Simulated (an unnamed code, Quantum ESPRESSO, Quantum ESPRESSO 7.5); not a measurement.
# Ballistic transmission: 1 layers of NaF(001) between Nb(100) leads

Aim: the zero-bias transmission with pwcond for this junction: 1 layers of NaF(001) between Nb(100) leads.

Method: plane-wave DFT, PBE, GBRV ultrasoft pseudopotentials (cross-check by the unnamed code with PAW datasets), in Quantum ESPRESSO 7.5.

## Step 1: The starting structure

The cell holds 23 atoms: 21 Nb, 1 F and 1 Na. Its edges and angles: a = 3.320 Å, b = 3.320 Å, c = 38.000 Å, α = 90.0°, β = 90.0°, γ = 90.0°. It derives from NaF. Regions: left lead, 10 atoms (10 Nb); channel, 3 atoms (1 F, 1 Na and 1 Nb); right lead, 10 atoms (10 Nb). The structure is stacked along c, and the current runs across the ab planes.

This run has no spin polarisation although its electron count is odd. A spin-polarised state was not tried and may lie lower.

## Step 2: SCF with pw.x

One periodic cell holds a stretch of lead, the junction and more lead; the atoms stay as built.

Input file scf.in:

```
&control
  prefix = 'scf'
  outdir = './out'
  pseudo_dir = './pseudo'
  calculation = 'scf'
  tprnfor = .true.
/
&system
  ibrav = 0
  nat = 23
  ntyp = 3
  ecutwfc = 40
  ecutrho = 200
  occupations = 'smearing'
  smearing = 'mv'
  degauss = 0.01
/
&electrons
  conv_thr = 1e-07
  mixing_beta = 0.25
  electron_maxstep = 120
  mixing_mode = 'local-TF'
/
ATOMIC_SPECIES
  Nb  92.9064  nb_pbe_v1.uspp.F.UPF
  F   18.9984  f_pbe_v1.4.uspp.F.UPF
  Na  22.9898  na_pbe_v1.5.uspp.F.UPF
CELL_PARAMETERS angstrom
  3.32000000000000 0.00000000000000 0.00000000000000
  0.00000000000000 3.32000000000000 0.00000000000000
  0.00000000000000 0.00000000000000 37.99999999999999
ATOMIC_POSITIONS crystal
  Nb  0.000000000000 0.000000000000 0.000000000000
  Nb  0.500000000000 0.500000000000 0.043684210526
  Nb  0.000000000000 0.000000000000 0.087368421053
  Nb  0.500000000000 0.500000000000 0.131052631579
  Nb  0.000000000000 0.000000000000 0.174736842105
  Nb  0.500000000000 0.500000000000 0.218421052632
  Nb  0.000000000000 0.000000000000 0.262105263158
  Nb  0.500000000000 0.500000000000 0.305789473684
  Nb  0.000000000000 0.000000000000 0.349473684211
  Nb  0.500000000000 0.500000000000 0.393157894737
  F   0.500000000000 0.500000000000 0.456315789474
  Na  0.000000000000 0.000000000000 0.456315789474
  Nb  0.500000000000 0.500000000000 0.519473684211
  Nb  0.000000000000 0.000000000000 0.563157894737
  Nb  0.500000000000 0.500000000000 0.606842105263
  Nb  0.000000000000 0.000000000000 0.650526315789
  Nb  0.500000000000 0.500000000000 0.694210526316
  Nb  0.000000000000 0.000000000000 0.737894736842
  Nb  0.500000000000 0.500000000000 0.781578947368
  Nb  0.000000000000 0.000000000000 0.825263157895
  Nb  0.500000000000 0.500000000000 0.868947368421
  Nb  0.000000000000 0.000000000000 0.912631578947
  Nb  0.500000000000 0.500000000000 0.956315789474
K_POINTS automatic
  7 7 1 0 0 0
```

Run with:

```sh
$ OMP_NUM_THREADS=1 mpirun -n 4 pw.x -nk 2 -in scf.in > scf.out
```

The log of the run:

```text
Program PWSCF v.7.5 starts
[citation notice left out]

     Parallel version (MPI & OpenMP), running on       4 processor cores
     Number of MPI processes:                 4
     Threads/MPI process:                     1

     MPI processes distributed on     1 nodes
[...]
Current dimensions of program PWSCF are:
     Max number of different atomic species (ntypx) = 10
     Max number of k-points (npk) =  40000
     Max angular momentum in pseudopotentials (lmaxx) =  4
     Message from routine setup:
     using ibrav=0 with symmetry is DISCOURAGED, use correct ibrav instead

     K-points division:     npool     =       2
     R & G space division:  proc/nbgrp/npool/nimage =       2
     Subspace diagonalization in iterative solution of the eigenvalue problem:
     a serial algorithm will be used

     Parallelization info
     --------------------
     sticks:   dense  smooth     PW     G-vecs:    dense   smooth      PW
     Min         310     248     72                67386    48328    7888
     Max         311     249     73                67421    48353    7911
     Sum         621     497    145               134807    96681   15799

     Using Slab Decomposition

     bravais-lattice index     =            0
     lattice parameter (alat)  =       6.2739  a.u.
     unit-cell volume          =    2826.5480 (a.u.)^3
     number of atoms/cell      =           23
     number of atomic types    =            3
     number of electrons       =       289.00
     number of Kohn-Sham states=          174
     kinetic-energy cutoff     =      40.0000  Ry
     charge density cutoff     =     200.0000  Ry
     scf convergence threshold =      1.0E-07
     mixing beta               =       0.2500
     number of iterations used =            8  local-TF  mixing
     Exchange-correlation=  SLA  PW   PBX  PBC
                           (   1   4   3   4   0   0   0)

     celldm(1)=   6.273891  celldm(2)=   0.000000  celldm(3)=   0.000000
     celldm(4)=   0.000000  celldm(5)=   0.000000  celldm(6)=   0.000000

     crystal axes: (cart. coord. in units of alat)
               a(1) = (   1.000000   0.000000   0.000000 )
               a(2) = (   0.000000   1.000000   0.000000 )
               a(3) = (   0.000000   0.000000  11.445783 )

     reciprocal axes: (cart. coord. in units 2 pi/alat)
               b(1) = (  1.000000  0.000000  0.000000 )
               b(2) = (  0.000000  1.000000  0.000000 )
               b(3) = (  0.000000  0.000000  0.087368 )

     PseudoPot. # 1 for Nb read from file:
     ./pseudo/nb_pbe_v1.uspp.F.UPF
     Pseudo is Ultrasoft + core correction, Zval = 13.0
     Generated by new atomic code, or converted to UPF format
     Using radial grid of  887 points,  6 beta functions with:
                l(1) =   0
                l(2) =   0
                l(3) =   1
                l(4) =   1
                l(5) =   2
                l(6) =   2
     Q(r) pseudized with  6 coefficients,  rinner =    1.000   1.000   1.000
                                                       1.000   1.000

     PseudoPot. # 2 for F  read from file:
     ./pseudo/f_pbe_v1.4.uspp.F.UPF
     Pseudo is Ultrasoft, Zval =  7.0
     Generated by new atomic code, or converted to UPF format
     Using radial grid of  799 points,  4 beta functions with:
                l(1) =   0
                l(2) =   0
                l(3) =   1
                l(4) =   1
     Q(r) pseudized with  8 coefficients,  rinner =    0.950   0.950   0.950

     PseudoPot. # 3 for Na read from file:
     ./pseudo/na_pbe_v1.5.uspp.F.UPF
     Pseudo is Ultrasoft, Zval =  9.0
     Generated by new atomic code, or converted to UPF format
     Using radial grid of  819 points,  5 beta functions with:
                l(1) =   0
                l(2) =   0
                l(3) =   1
                l(4) =   1
                l(5) =   2
     Q(r) pseudized with  8 coefficients,  rinner =    1.250   1.250   1.250
                                                       1.250   1.250

     atomic species   valence    mass     pseudopotential
     Nb               13.00    92.90640     Nb( 1.00)
     F                 7.00    18.99840     F ( 1.00)
     Na                9.00    22.98980     Na( 1.00)

      8 Sym. Ops. (no inversion) found

   Cartesian axes

     site n.     atom                  positions (alat units)
         1        Nb     tau(   1) = (   0.0000000   0.0000000   0.0000000  )
         2        Nb     tau(   2) = (   0.5000000   0.5000000   0.5000000  )
         3        Nb     tau(   3) = (   0.0000000   0.0000000   1.0000000  )
         4        Nb     tau(   4) = (   0.5000000   0.5000000   1.5000000  )
         5        Nb     tau(   5) = (   0.0000000   0.0000000   2.0000000  )
         6        Nb     tau(   6) = (   0.5000000   0.5000000   2.5000000  )
         7        Nb     tau(   7) = (   0.0000000   0.0000000   3.0000000  )
         8        Nb     tau(   8) = (   0.5000000   0.5000000   3.5000000  )
         9        Nb     tau(   9) = (   0.0000000   0.0000000   4.0000000  )
        10        Nb     tau(  10) = (   0.5000000   0.5000000   4.5000000  )
        11        F      tau(  11) = (   0.5000000   0.5000000   5.2228916  )
        12        Na     tau(  12) = (   0.0000000   0.0000000   5.2228916  )
        13        Nb     tau(  13) = (   0.5000000   0.5000000   5.9457831  )
        14        Nb     tau(  14) = (   0.0000000   0.0000000   6.4457831  )
        15        Nb     tau(  15) = (   0.5000000   0.5000000   6.9457831  )
        16        Nb     tau(  16) = (   0.0000000   0.0000000   7.4457831  )
        17        Nb     tau(  17) = (   0.5000000   0.5000000   7.9457831  )
        18        Nb     tau(  18) = (   0.0000000   0.0000000   8.4457831  )
        19        Nb     tau(  19) = (   0.5000000   0.5000000   8.9457831  )
        20        Nb     tau(  20) = (   0.0000000   0.0000000   9.4457831  )
        21        Nb     tau(  21) = (   0.5000000   0.5000000   9.9457831  )
        22        Nb     tau(  22) = (   0.0000000   0.0000000  10.4457831  )
        23        Nb     tau(  23) = (   0.5000000   0.5000000  10.9457831  )

     number of k points=    10  Marzari-Vanderbilt smearing, width (Ry)=  0.0100
                       cart. coord. in units 2pi/alat
        k(    1) = (   0.0000000   0.0000000   0.0000000), wk =   0.0408163
        k(    2) = (   0.0000000   0.1428571   0.0000000), wk =   0.1632653
        k(    3) = (   0.0000000   0.2857143   0.0000000), wk =   0.1632653
        k(    4) = (   0.0000000   0.4285714   0.0000000), wk =   0.1632653
[...]
18.6962  18.7785  18.8440  18.9420  18.9948  19.0433

          k = 0.0000 0.4286 0.0000 ( 12142 PWs)   bands (ev):

   -38.4876 -38.4874 -37.7310 -37.7310 -37.6151 -37.6147 -37.6134 -37.6029
   -37.5954 -37.5830 -37.5707 -37.5615 -37.5540 -37.5455 -37.5392 -37.5336
   -37.5322 -37.5253 -37.5251 -37.5110 -37.5110 -36.0353 -14.7914 -14.7682
   -14.7526 -14.7524 -14.4038 -14.4036 -14.3886 -14.3881 -14.3545 -14.3518
   -14.3130 -14.3062 -14.2576 -14.2451 -14.1891 -14.1759 -14.1046 -14.0882
   -14.0152 -14.0006 -13.9349 -13.9156 -13.8610 -13.8048 -13.7430 -13.7090
   -13.7090 -13.6546 -13.6436 -13.6414 -13.6290 -13.6155 -13.6102 -13.6058
   -13.5907 -13.5704 -13.5694 -13.5518 -13.5354 -13.5189 -13.5101 -13.5040
   -13.4914 -13.4803 -13.4677 -13.4635 -13.4635 -13.4499 -13.4499 -13.4192
   -13.4095 -13.3516 -13.3506 -13.2908 -13.2897 -13.2334 -13.2304 -13.1891
   -13.1865 -13.1543 -13.1524 -13.1395 -13.1389  -9.2354  -7.9543  -7.9475
    -7.7192   8.7790   8.8887   9.7837  13.0137  13.0158  13.0616  13.0746
    13.1451  13.1620  13.2480  13.2778  13.3982  13.4253  13.5378  13.5408
    13.5739  13.5826  13.6760  13.8650  13.9818  14.1524  14.2711  14.3796
    14.3914  14.9056  14.9413  15.0720  15.0720  15.0858  15.1470  15.1503
    15.2692  15.2703  15.3376  15.4426  15.4512  15.6776  15.6905  15.6911
    15.7942  15.9150  15.9764  15.9842  16.1285  16.1751  16.2149  16.2712
    16.3025  16.3165  16.5011  16.5308  16.6526  16.6695  16.8203  16.8770
    16.9964  17.0533  17.2040  17.2146  17.2684  17.4088  17.5309  17.5529
    17.6336  17.7862  17.8428  17.9800  17.9827  18.0111  18.1007  18.1245
    18.2555  18.2912  18.3158  18.3435  18.5463  18.5573  18.5943  18.8000
    18.8053  18.8467  19.0326  19.0945  19.1154  19.2859

          k = 0.1429 0.1429 0.0000 ( 12105 PWs)   bands (ev):

   -38.5046 -38.5044 -37.7809 -37.7808 -37.7354 -37.7189 -37.7023 -37.6798
   -37.6607 -37.6400 -37.6140 -37.5869 -37.5609 -37.5344 -37.5099 -37.4876
   -37.4661 -37.4438 -37.4314 -37.4180 -37.4165 -36.0376 -14.7390 -14.7124
   -14.5328 -14.5326 -14.5280 -14.5276 -14.1352 -14.1333 -14.1162 -14.1078
   -14.0928 -14.0797 -14.0779 -14.0580 -14.0528 -14.0392 -14.0342 -14.0003
   -13.9999 -13.9928 -13.9544 -13.9435 -13.9311 -13.8924 -13.8631 -13.8373
   -13.8253 -13.7872 -13.7859 -13.7572 -13.7263 -13.7129 -13.6857 -13.6548
   -13.6460 -13.6115 -13.5824 -13.5815 -13.5383 -13.5194 -13.5128 -13.4659
   -13.4559 -13.4526 -13.4036 -13.4008 -13.3973 -13.3593 -13.3354 -13.3190
   -13.2785 -13.2773 -13.2435 -13.2203 -13.2141 -13.2003 -13.1847 -13.1794
   -13.1760 -13.1719 -13.1711 -13.1423 -13.1288  -9.0966  -7.9787  -7.9525
    -7.8676   8.6745   9.5473   9.6846  11.5307  11.6457  11.7826  12.0349
    12.2656  12.6267  12.8672  13.2354  13.4453  13.4750  13.5647  13.6249
    13.6698  13.7067  13.7369  13.7692  13.8448  13.9312  13.9624  13.9960
    14.1640  14.1784  14.2142  14.3738  14.4040  14.4111  14.5639  14.5654
    14.5945  14.8269  15.0685  15.2979  15.5135  15.6999  15.8632  16.0040
    16.0462  16.0878  16.1219  16.1313  16.1693  16.2107  16.2337  16.2500
    16.3510  16.3571  16.4056  16.4445  16.4948  16.4979  16.5235  16.6094
    16.6440  16.6531  16.6941  16.7273  16.7652  16.8917  17.0710  17.1369
    17.4591  17.6588  17.8618  17.9983  18.2096  18.3081  18.4137  18.4296
    18.4659  18.5156  18.5495  18.6291  18.6702  18.7261  18.9433  18.9456
    19.0135  19.0265  19.1712  19.2537  19.2588  19.3290

          k = 0.1429 0.2857 0.0000 ( 12088 PWs)   bands (ev):

   -38.4933 -38.4932 -37.7518 -37.7518 -37.6808 -37.6675 -37.6565 -37.6426
   -37.6320 -37.6166 -37.5958 -37.5756 -37.5569 -37.5377 -37.5204 -37.5050
   -37.4905 -37.4744 -37.4679 -37.4562 -37.4559 -36.0360 -14.7516 -14.7267
   -14.6523 -14.6521 -14.4992 -14.4980 -14.2384 -14.2371 -14.2169 -14.2083
   -14.1941 -14.1749 -14.1600 -14.1417 -14.1259 -14.1240 -14.1176 -14.0688
   -14.0271 -13.9891 -13.9415 -13.9040 -13.8941 -13.8751 -13.8729 -13.8526
   -13.8323 -13.8033 -13.7944 -13.7448 -13.7348 -13.7144 -13.6840 -13.6835
   -13.6639 -13.6384 -13.6192 -13.5871 -13.5574 -13.5389 -13.4976 -13.4927
   -13.4482 -13.4406 -13.4027 -13.3930 -13.3633 -13.3514 -13.3293 -13.3168
   -13.3060 -13.3044 -13.2925 -13.2655 -13.2423 -13.2240 -13.2094 -13.1971
   -13.1887 -13.1849 -13.1841 -13.1765 -13.1760  -9.1493  -7.9790  -7.9490
    -7.8036   8.7488   9.2130   9.6537  12.4811  12.5776  12.6926  12.8817
    13.0537  13.2683  13.3944  13.5347  13.6128  13.7215  13.7951  13.9123
    13.9697  13.9956  14.0498  14.1278  14.1532  14.2468  14.2496  14.3242
    14.3376  14.4050  14.4247  14.4591  14.6313  14.8919  15.1749  15.2931
    15.3540  15.3715  15.3740  15.3903  15.4447  15.4774  15.4977  15.5541
    15.6676  15.6858  15.7909  15.8756  15.9178  15.9345  16.0097  16.0136
    16.0728  16.0784  16.1187  16.1695  16.1842  16.1912  16.2275  16.2816
    16.3657  16.4034  16.4150  16.4860  16.5338  16.5489  16.6247  16.7778
    16.8120  17.0704  17.3642  17.6361  17.9767  18.4681  18.6266  18.6746
    18.7507  18.8256  18.8724  18.9496  19.0256  19.0632  19.0859  19.1008
    19.1721  19.1797  19.2434  19.2463  19.3022  19.3337

[...]
the Fermi energy is    16.5846 ev

!    total energy              =   -2620.55195642 Ry
     estimated scf accuracy    <       0.00000007 Ry
     smearing contrib. (-TS)   =       0.00293593 Ry
     internal energy E=F+TS    =   -2620.55489235 Ry

     The total energy is F=E-TS. E is the sum of the following terms:
     one-electron contribution =    -673.89135247 Ry
     hartree contribution      =     481.35711458 Ry
     xc contribution           =    -410.49964920 Ry
     ewald contribution        =   -2017.52100526 Ry

     convergence has been achieved in  18 iterations

     Forces acting on atoms (cartesian axes, Ry/au):

     atom    1 type  1   force =     0.00000000    0.00000000    0.00111491
     atom    2 type  1   force =     0.00000000    0.00000000   -0.00008045
     atom    3 type  1   force =     0.00000000    0.00000000   -0.00169631
     atom    4 type  1   force =     0.00000000    0.00000000   -0.00156490
     atom    5 type  1   force =     0.00000000    0.00000000    0.00192401
     atom    6 type  1   force =     0.00000000    0.00000000    0.00126830
     atom    7 type  1   force =     0.00000000    0.00000000   -0.00960057
     atom    8 type  1   force =     0.00000000    0.00000000    0.01528202
     atom    9 type  1   force =     0.00000000    0.00000000    0.03638166
     atom   10 type  1   force =     0.00000000    0.00000000   -0.05542930
     atom   11 type  2   force =     0.00000000    0.00000000   -0.00000945
     atom   12 type  3   force =     0.00000000    0.00000000    0.00001044
     atom   13 type  1   force =     0.00000000    0.00000000    0.05516211
     atom   14 type  1   force =     0.00000000    0.00000000   -0.03651347
     atom   15 type  1   force =     0.00000000    0.00000000   -0.01524085
     atom   16 type  1   force =     0.00000000    0.00000000    0.00981823
     atom   17 type  1   force =     0.00000000    0.00000000   -0.00105631
     atom   18 type  1   force =     0.00000000    0.00000000   -0.00187828
     atom   19 type  1   force =     0.00000000    0.00000000    0.00142178
     atom   20 type  1   force =     0.00000000    0.00000000    0.00150383
     atom   21 type  1   force =     0.00000000    0.00000000    0.00003207
     atom   22 type  1   force =     0.00000000    0.00000000   -0.00096794
     atom   23 type  1   force =     0.00000000    0.00000000    0.00011847

     Total force =     0.097202     Total SCF correction =     0.001093

[...]
=------------------------------------------------------------------------------=
   JOB DONE.
=------------------------------------------------------------------------------=
```

Elapsed: 5.3 min, on 4 MPI ranks of Arm Neoverse V1, shared host; peak memory 1.3 GiB; 21 min of CPU time.

Read from the output:

| Item | Value |
| --- | --- |
| free energy | -35654.4257 eV |
| Fermi energy | 16.58 eV |

The program's own clock; routines nest. Time by routine:

| routine | wall time (s) | calls |
| --- | --- | --- |
| PWSCF | 320.3 | 1 |
| electrons | 305.5 | 1 |
| c_bands | 266.5 | 18 |
| cegterg | 257.8 | 90 |
| h_psi | 124.5 | 310 |
| fftw | 62.42 | 83434 |
| vloc_psi | 55.85 | 310 |
| calbec | 52.78 | 420 |
| h_psi:calbec | 33.85 | 310 |
| s_psi | 33.49 | 310 |
| add_vuspsi | 33.46 | 310 |
| sum_band | 33.28 | 18 |
| cdiaghg | 13.86 | 305 |
| init_run | 10.38 | 1 |

The run needed 18 iterations to bring the estimated error under 1e-07 Ry; the largest force on any atom, held or free, is 1.43 eV/Å.

(Continued in part 2 of 4.)

[Logs are printed without paths, hosts, clocks, repeated set-up lines and the standing remarks that a program may print on its own settings, such as how far it seeks lower states.]

[Hosts, paths, dates, database ids (printed as entryN), source tags and the programs' standing remarks are cut or masked in the printed files.]

[Maps of the electrostatic potential energy from the unnamed code leave out the sawtooth potential of an applied field or a dipole correction, so their vacuum need not be flat; planar profiles and work functions include it.]
